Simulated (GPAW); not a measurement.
# Sc2CCl2 MXene monolayer: work function by functional and basis

Aim: the work function of both faces of Sc2CCl2 MXene monolayer, and its spread over functionals and bases. Where a layer proves gapped, the work function hangs on where the smearing puts the Fermi level, and the band edges take its place.

Method: GPAW, PAW setups; layer in a repeated cell with vacuum, relaxation of atoms and in-plane cell, in the first sound run; inputs show where later runs differ, in GPAW 26.7.0.

Report form: the programs' logs are mostly left out.

## 1. The structure

The cell holds 5 atoms: 2 Cl, 2 Sc and 1 C. Cell: a = 3.226 Å, b = 3.226 Å, c = 24.029 Å, α = 90.0°, β = 90.0°, γ = 120.0°. Vacuum lies along c.

## 2. Relaxation

Forces are removed first; all later runs use this geometry.

run.py reads:

```python
import json
import numpy as np
from ase import Atoms
from ase.filters import FrechetCellFilter
from ase.optimize import BFGS
from gpaw import GPAW, PW

slab = Atoms(
    ['Cl', 'Sc', 'C', 'Sc', 'Cl'],
    positions=[
        [-0.00000, 1.86258, 9.00000],
        [1.61304, 0.93129, 10.74164],
        [0.00000, 0.00000, 12.01456],
        [-0.00000, 1.86258, 13.28749],
        [1.61304, 0.93129, 15.02913]],
    cell=[[3.22608, 0.0, 0.0], [-1.61304, 2.79387, 0.0], [0.0, 0.0, 24.0291]],
    pbc=[True, True, True])

slab.calc = GPAW(mode=PW(600), xc='PBE', kpts={'size': (12, 12, 1), 'gamma': True},
                 occupations={'name': 'fermi-dirac', 'width': 0.05}, nbands='160%',
                 convergence={'density': 1e-05}, maxiter=200,
                 symmetry={'tolerance': 1e-3}, txt='slab.txt')
result = {}
# The in-plane cell is free; stress needs a cell that repeats along all three vectors
path = []
opt = BFGS(FrechetCellFilter(slab, mask=[1, 1, 0, 0, 0, 1]), maxstep=0.2)
opt.attach(lambda: path.append((slab.get_potential_energy(), slab.positions.tolist(), slab.get_forces().tolist())))
result['relaxed'] = bool(opt.run(fmax=0.02, steps=45))
result['path'] = path
result['cell'] = slab.cell.tolist()
print('in-plane lattice', slab.cell.cellpar().round(4)[[0, 1, 5]])
energy = slab.get_potential_energy()
fermi = slab.calc.get_fermi_level()
v = slab.calc.get_electrostatic_potential().mean((0, 1)) - fermi
n = slab.calc.get_pseudo_density().mean((0, 1))
L = slab.cell[2, 2]
z = np.arange(len(v)) * L / len(v)
low, high = slab.positions[:, 2].min(), slab.positions[:, 2].max()
below, above = np.interp([low - 6.8, high + 6.8], z, v)
slopes = [np.interp(x, z, np.gradient(v, z)) for x in (low - 6.8, high + 6.8)]
eps = np.array([[slab.calc.get_eigenvalues(k, s) for k in range(len(slab.calc.get_ibz_k_points()))]
                for s in range(slab.calc.get_number_of_spins())]) - fermi
top, bottom = eps[eps < 0].max(), eps[eps > 0].min()
dipole = slab.get_dipole_moment()[2]
print(f'energy {energy:.4f} eV, Fermi level {fermi:.4f} eV, dipole {dipole:.5f} e A')
print(f'potential 6.8 A off the faces, from the Fermi level: lower {below:.4f} eV, upper {above:.4f} eV')
print(f'slope of the potential there: lower {slopes[0]:.5f}, upper {slopes[1]:.5f} eV/A')
print(f'nearest levels on the mesh: {top:.4f} and {bottom:.4f} eV')
print('magnetic moment', round(slab.get_magnetic_moment(), 3))
result.update(energy=energy, fermi=fermi, dipole=dipole, below=below, above=above, slopes=slopes, edges=[top, bottom],
              z=z.tolist(), v=v.tolist(), n=n.tolist(), positions=slab.positions.tolist(),
              forces=slab.get_forces(apply_constraint=False).tolist(), moments=slab.get_magnetic_moments().tolist())
json.dump(result, open('result.json', 'w'))
```

The run is started by

```sh
OMP_NUM_THREADS=1 OPENBLAS_NUM_THREADS=1 python run.py
```

It took 7.9 min on 1 thread of Intel Xeon Platinum 8559C (Emerald Rapids), shared host; peak memory 0.51 GiB.

Numbers from this step:

* dipole along the normal: 4.60e-4 e·Å
* levels nearest the Fermi level on the mesh: -0.4484, 0.4443 eV from the Fermi level

The electrostatic potential energy of an electron (without an applied field's), less the Fermi level, planar mean oscillates, so the rows of the table below give means over windows of 1.72 Å about each position, cut where the curve ends. Its maxima inside the range that stand out by 2 % of the span (Å: eV): 9.9: -2.69, 11.6: -4.10, 12.4: -4.10, 14.2: -2.70. Its minima: 9.1: -15.4, 10.8: -12.7, 12.0: -8.13, 13.2: -12.7, 14.9: -15.4.

Table of electrostatic potential energy of an electron (without an applied field's), less the Fermi level, planar mean by z; means over each step:

| z (Å) | electrostatic potential energy of an electron (without an applied field's), less the Fermi level, planar mean (eV) |
| --- | --- |
| 0.86 | 5.51 |
| 2.58 | 5.52 |
| 4.30 | 5.52 |
| 6.02 | 5.51 |
| 7.74 | 4.21 |
| 9.46 | -7.54 |
| 11.18 | -8.24 |
| 12.90 | -8.20 |
| 14.62 | -7.39 |
| 16.34 | 4.41 |
| 18.06 | 5.51 |
| 19.78 | 5.51 |
| 21.50 | 5.51 |
| 23.22 | 5.51 |

The pseudo valence density, planar mean oscillates, so the rows of the table below give means over windows of 1.37 Å about each position, cut where the curve ends. Its maxima inside the range that stand out by 2 % of the span (Å: e/Å³): 9.4: 0.487, 10.8: 1.11, 12.0: 0.434, 13.2: 1.11, 14.6: 0.487. Its minima: 10.0: 0.288, 11.5: 0.410, 12.5: 0.410, 14.1: 0.288.

The pseudo valence density, planar mean by z; means over each step:

z (Å), pseudo valence density, planar mean (e/Å³) and a bar:
```
     4.79       0.00 
     6.17       0.00 
     7.54       0.03 #
     8.91       0.39 ################
    10.28       0.60 #########################
    11.65       0.50 #####################
    13.02       0.71 ##############################
    14.39       0.40 #################
    15.76       0.20 #########
    17.12       0.00 
    18.50       0.00
```

The relaxation lowered the energy of the cell by 0.536 eV (energies extrapolated to zero smearing; the optimiser's log prints free energies). The largest force left on a free atom is 0.0033 eV/Å.

## 3. The slab's potential

With the geometry fixed, the planar mean of the potential gives the vacuum level on each side.

This step: GPAW, PAW setups; slab in vacuum (GPAW 26.7.0).

The cell differs from the one that the last finished run ended in (c 24.029 → 23.800 Å).

Edit run.py of step 2 so:

```diff
@@ -3,4 +3,2 @@
 from ase import Atoms
-from ase.filters import FrechetCellFilter
-from ase.optimize import BFGS
 from gpaw import GPAW, PW
@@ -10,23 +8,16 @@
     positions=[
-        [-0.00000, 1.86258, 9.00000],
-        [1.61304, 0.93129, 10.74164],
-        [0.00000, 0.00000, 12.01456],
-        [-0.00000, 1.86258, 13.28749],
-        [1.61304, 0.93129, 15.02913]],
-    cell=[[3.22608, 0.0, 0.0], [-1.61304, 2.79387, 0.0], [0.0, 0.0, 24.0291]],
-    pbc=[True, True, True])
+        [-0.00000, 1.98702, 9.00000],
+        [1.72081, 0.99351, 10.67011],
+        [0.00000, 0.00000, 11.90014],
+        [-0.00000, 1.98702, 13.13018],
+        [1.72081, 0.99351, 14.80029]],
+    cell=[[3.44162, -0.0, 0.0], [-1.72081, 2.98053, 0.0], [0.0, 0.0, 23.8003]],
+    pbc=[True, True, False])
 
-slab.calc = GPAW(mode=PW(600), xc='PBE', kpts={'size': (12, 12, 1), 'gamma': True},
+slab.calc = GPAW(mode=PW(500), xc='PBE', kpts={'size': (12, 12, 1), 'gamma': True},
                  occupations={'name': 'fermi-dirac', 'width': 0.05}, nbands='160%',
                  convergence={'density': 1e-05}, maxiter=200,
+                 poissonsolver={'dipolelayer': 'xy'},
                  symmetry={'tolerance': 1e-3}, txt='slab.txt')
 result = {}
-# The in-plane cell is free; stress needs a cell that repeats along all three vectors
-path = []
-opt = BFGS(FrechetCellFilter(slab, mask=[1, 1, 0, 0, 0, 1]), maxstep=0.2)
-opt.attach(lambda: path.append((slab.get_potential_energy(), slab.positions.tolist(), slab.get_forces().tolist())))
-result['relaxed'] = bool(opt.run(fmax=0.02, steps=45))
-result['path'] = path
-result['cell'] = slab.cell.tolist()
-print('in-plane lattice', slab.cell.cellpar().round(4)[[0, 1, 5]])
 energy = slab.get_potential_energy()
```

It took 51 s on 1 thread; peak memory 0.29 GiB.

This step gave:

```
dipole along the normal                    : -1.33e-4 e·Å
levels nearest the Fermi level on the mesh : -0.4484, 0.4444 eV from the Fermi level
upper work function                        : 5.516 eV
lower work function                        : 5.513 eV
upper ionisation energy                    : 5.965 eV
```

Electrostatic potential energy of an electron (without an applied field's), less the Fermi level, planar mean against z:

```csv
z (Å),"electrostatic potential energy of an electron (without an applied field's), less the Fermi level, planar mean (eV)"
0.0,5.51
0.5,5.51
1.0,5.51
1.5,5.51
2.0,5.51
2.5,5.51
3.0,5.51
3.5,5.51
4.0,5.51
4.5,5.51
5.0,5.51
5.5,5.51
6.0,5.51
6.5,5.50
7.0,5.47
7.5,5.25
8.0,4.06
8.5,-2.30
9.0,-15.2
9.5,-4.91
10.0,-4.02
10.5,-11.7
11.0,-8.99
11.5,-4.26
12.0,-7.56
12.5,-4.66
13.0,-12.0
13.5,-8.66
14.0,-2.73
14.5,-9.60
15.0,-11.5
15.5,1.44
16.0,4.79
16.5,5.38
17.0,5.49
17.5,5.51
18.0,5.52
18.5,5.52
19.0,5.52
19.5,5.52
20.0,5.52
20.5,5.52
21.0,5.52
21.5,5.52
22.0,5.52
22.5,5.52
23.0,5.52
23.5,5.52
```

The pseudo valence density, planar mean oscillates, so the rows of the table below give means over windows of 1.33 Å about each position, cut where the curve ends. Its maxima inside the range that stand out by 2 % of the span (Å: e/Å³): 9.3: 0.487, 10.7: 1.11, 11.8: 0.432, 13.1: 1.11, 14.5: 0.487. Its minima: 9.9: 0.284, 11.4: 0.408, 12.4: 0.408, 13.9: 0.284.

Table of pseudo valence density, planar mean by z; means over each step:

| z (Å) | pseudo valence density, planar mean (e/Å³) |
| --- | --- |
| 4.66 | 2.6e-6 |
| 5.99 | 2.1e-4 |
| 7.32 | 0.0202 |
| 8.64 | 0.354 |
| 9.98 | 0.516 |
| 11.30 | 0.599 |
| 12.64 | 0.660 |
| 13.96 | 0.459 |
| 15.30 | 0.311 |
| 16.62 | 0.0127 |
| 17.95 | 1.3e-4 |
| 19.29 | 1.7e-6 |

The layer is gapped, so the Fermi level lies somewhere inside the gap, set by smearing and numerics, and these work functions are no property of the material; the band edges below the vacuum level are. The potential is flat to 4.2e-5 eV/Å where it is read, so the vacuum is wide enough.

## 4. Self-consistent run: xc = "RPBE"

The same geometry under RPBE, to see how far the functional moves the levels against the vacuum.

Edit run.py of step 3 so:

```diff
@@ -16,3 +16,3 @@
 
-slab.calc = GPAW(mode=PW(500), xc='PBE', kpts={'size': (12, 12, 1), 'gamma': True},
+slab.calc = GPAW(mode=PW(500), xc='RPBE', kpts={'size': (12, 12, 1), 'gamma': True},
                  occupations={'name': 'fermi-dirac', 'width': 0.05}, nbands='160%',
```

It took 52 s on 1 thread; peak memory 0.29 GiB.

This step gave:

```yaml
levels_nearest_the_fermi_level_on_the_mesh: -0.4706, 0.4657 eV from the Fermi level
upper_work_function: 5.408 eV
lower_work_function: 5.405 eV
upper_ionisation_energy: 5.879 eV
```

The electrostatic potential energy of an electron (without an applied field's), less the Fermi level, planar mean by z:

```csv
z (Å),"electrostatic potential energy of an electron (without an applied field's), less the Fermi level, planar mean (eV)"
0.0,5.41
0.5,5.41
1.0,5.41
1.5,5.41
2.0,5.41
2.5,5.41
3.0,5.41
3.5,5.41
4.0,5.41
4.5,5.41
5.0,5.41
5.5,5.40
6.0,5.40
6.5,5.40
7.0,5.35
7.5,5.14
8.0,3.95
8.5,-2.40
9.0,-15.3
9.5,-5.05
10.0,-4.18
10.5,-11.9
11.0,-9.12
11.5,-4.39
12.0,-7.70
12.5,-4.80
13.0,-12.1
13.5,-8.82
14.0,-2.88
14.5,-9.72
15.0,-11.6
15.5,1.33
16.0,4.67
16.5,5.27
17.0,5.38
17.5,5.40
18.0,5.41
18.5,5.41
19.0,5.41
19.5,5.41
20.0,5.41
20.5,5.41
21.0,5.41
21.5,5.41
22.0,5.41
22.5,5.41
23.0,5.41
23.5,5.41
```

The pseudo valence density, planar mean oscillates, so the rows of the table below give means over windows of 1.33 Å about each position, cut where the curve ends. Its maxima inside the range that stand out by 2 % of the span (Å: e/Å³): 9.3: 0.487, 10.7: 1.11, 11.8: 0.432, 13.1: 1.11, 14.5: 0.487. Its minima: 9.9: 0.283, 11.4: 0.408, 12.4: 0.408, 13.9: 0.283.

The pseudo valence density, planar mean by z; means over each step:

z (Å), pseudo valence density, planar mean (e/Å³) and a bar:
```
     4.66       0.00 
     5.99       0.00 
     7.32       0.02 #
     8.64       0.35 ################
     9.98       0.52 #######################
    11.30       0.60 ###########################
    12.64       0.66 ##############################
    13.96       0.46 #####################
    15.30       0.31 ##############
    16.62       0.01 #
    17.95       0.00 
    19.29       0.00
```

Force by atom:

```
atom  x (eV/Å)  y (eV/Å)  z (eV/Å)   size
 Cl1     0.000     0.000    -0.217  0.217
 Sc2     0.000     0.000    -0.013  0.013
  C3     0.000     0.000     0.000  0.000
 Sc4     0.000     0.000     0.013  0.013
 Cl5     0.000     0.000     0.217  0.217
```

The highest filled level lies 0.471 eV under the Fermi level, so the ionisation energy from the upper face is 5.408 + 0.471 = 5.879 eV, against 5.965 eV in the base run.

## 5. OptPBE vdW: xc = "optPBE-vdW"

The same geometry under optPBE-vdW, to see how far the functional moves the levels against the vacuum (the van der Waals functionals take revPBE setups).

Edit run.py of step 4 so:

```diff
@@ -16,3 +16,3 @@
 
-slab.calc = GPAW(mode=PW(500), xc='RPBE', kpts={'size': (12, 12, 1), 'gamma': True},
+slab.calc = GPAW(mode=PW(500), xc='optPBE-vdW', kpts={'size': (12, 12, 1), 'gamma': True},
                  occupations={'name': 'fermi-dirac', 'width': 0.05}, nbands='160%',
```

Elapsed: 63 s, on 1 thread; peak memory 0.5 GiB.

Numbers from this step:

- levels nearest the Fermi level on the mesh: -0.4789, 0.4749 eV from the Fermi level
- upper work function: 5.730 eV
- lower work function: 5.727 eV
- upper ionisation energy: 6.209 eV

The highest filled level lies 0.479 eV under the Fermi level, so the ionisation energy from the upper face is 5.730 + 0.479 = 6.209 eV, against 5.965 eV in the base run.

## 6. Self-consistent run: xc = "LDA"

The same geometry under LDA, to see how far the functional moves the levels against the vacuum.

Edit run.py of step 5 so:

```diff
@@ -16,3 +16,3 @@
 
-slab.calc = GPAW(mode=PW(500), xc='optPBE-vdW', kpts={'size': (12, 12, 1), 'gamma': True},
+slab.calc = GPAW(mode=PW(500), xc='LDA', kpts={'size': (12, 12, 1), 'gamma': True},
                  occupations={'name': 'fermi-dirac', 'width': 0.05}, nbands='160%',
```

Wall time 51 s (1 thread); peak memory 0.29 GiB.

Numbers from this step:

* dipole along the normal: -1.32e-4 e·Å
* levels nearest the Fermi level on the mesh: -0.3994, 0.3978 eV from the Fermi level
* upper work function: 5.796 eV
* lower work function: 5.793 eV
* upper ionisation energy: 6.196 eV

The highest filled level lies 0.399 eV under the Fermi level, so the ionisation energy from the upper face is 5.796 + 0.399 = 6.196 eV, against 5.965 eV in the base run.

## 7. Self-consistent run: xc = "vdW-DF2"

The same geometry under vdW-DF2, to see how far the functional moves the levels against the vacuum (the van der Waals functionals take revPBE setups).

Edit run.py of step 6 so:

```diff
@@ -16,3 +16,3 @@
 
-slab.calc = GPAW(mode=PW(500), xc='LDA', kpts={'size': (12, 12, 1), 'gamma': True},
+slab.calc = GPAW(mode=PW(500), xc='vdW-DF2', kpts={'size': (12, 12, 1), 'gamma': True},
                  occupations={'name': 'fermi-dirac', 'width': 0.05}, nbands='160%',
```

Run time: 68 s. Hardware: 1 thread; peak memory 0.5 GiB.

This step gave:

| Property | Result |
| --- | --- |
| dipole along the normal | -1.33e-4 e·Å |
| levels nearest the Fermi level on the mesh | -0.5156, 0.5109 eV from the Fermi level |
| upper work function | 5.898 eV |
| lower work function | 5.895 eV |
| upper ionisation energy | 6.414 eV |

The electrostatic potential energy of an electron (without an applied field's), less the Fermi level, planar mean oscillates, so the rows of the table below give means over windows of 1.62 Å about each position, cut where the curve ends. Its maxima inside the range that stand out by 2 % of the span (Å: eV): 9.8: -2.78, 11.4: -4.09, 12.4: -4.09, 14.0: -2.78. Its minima: 9.0: -15.2, 10.7: -12.9, 11.9: -8.13, 13.1: -12.9, 14.8: -15.2.

Electrostatic potential energy of an electron (without an applied field's), less the Fermi level, planar mean against z; means over each step:

| z (Å) | electrostatic potential energy of an electron (without an applied field's), less the Fermi level, planar mean (eV) |
| --- | --- |
| 0.81 | 5.90 |
| 2.43 | 5.90 |
| 4.05 | 5.90 |
| 5.67 | 5.89 |
| 7.29 | 5.49 |
| 8.91 | -6.33 |
| 10.53 | -7.99 |
| 12.15 | -6.30 |
| 13.77 | -7.50 |
| 15.39 | -2.95 |
| 17.01 | 5.82 |
| 18.63 | 5.90 |
| 20.25 | 5.90 |
| 21.87 | 5.90 |
| 23.49 | 5.90 |

The highest filled level lies 0.516 eV under the Fermi level, so the ionisation energy from the upper face is 5.898 + 0.516 = 6.414 eV, against 5.965 eV in the base run.

## 8. Self-consistent run: xc = "revPBE"

The same geometry under revPBE, to see how far the functional moves the levels against the vacuum.

Edit run.py of step 7 so:

```diff
@@ -16,3 +16,3 @@
 
-slab.calc = GPAW(mode=PW(500), xc='vdW-DF2', kpts={'size': (12, 12, 1), 'gamma': True},
+slab.calc = GPAW(mode=PW(500), xc='revPBE', kpts={'size': (12, 12, 1), 'gamma': True},
                  occupations={'name': 'fermi-dirac', 'width': 0.05}, nbands='160%',
```

Wall time 51 s (1 thread); peak memory 0.29 GiB.

Numbers from this step:

| Item | Value |
| --- | --- |
| levels nearest the Fermi level on the mesh | -0.4647, 0.4600 eV from the Fermi level |
| upper work function | 5.407 eV |
| lower work function | 5.404 eV |
| upper ionisation energy | 5.872 eV |

The highest filled level lies 0.465 eV under the Fermi level, so the ionisation energy from the upper face is 5.407 + 0.465 = 5.872 eV, against 5.965 eV in the base run.

## 9. Real-space grid: mode = "fd"

A real-space grid is a second complete basis, so it checks the plane-wave result.

Edit run.py of step 8 so:

```diff
@@ -3,3 +3,3 @@
 from ase import Atoms
-from gpaw import GPAW, PW
+from gpaw import GPAW
 
@@ -16,3 +16,3 @@
 
-slab.calc = GPAW(mode=PW(500), xc='revPBE', kpts={'size': (12, 12, 1), 'gamma': True},
+slab.calc = GPAW(mode='fd', h=0.18, xc='PBE', kpts={'size': (12, 12, 1), 'gamma': True},
                  occupations={'name': 'fermi-dirac', 'width': 0.05}, nbands='160%',
```

Wall time 2.6 min (1 thread); peak memory 0.68 GiB.

Numbers from this step:

* dipole along the normal: -1.68e-4 e·Å
* levels nearest the Fermi level on the mesh: -0.4486, 0.4450 eV from the Fermi level
* upper work function: 5.518 eV
* lower work function: 5.515 eV
* upper ionisation energy: 5.967 eV

The highest filled level lies 0.449 eV under the Fermi level, so the ionisation energy from the upper face is 5.518 + 0.449 = 5.967 eV, against 5.965 eV in the base run.

(Part 1 of 2 ends here.)

[Logs are printed without paths, hosts, clocks, repeated set-up lines and the standing remarks that a program may print on its own settings, such as how far it seeks lower states.]

[Hosts, paths, dates, database ids (printed as entryN), source tags and the programs' standing remarks are cut or masked in the printed files.]
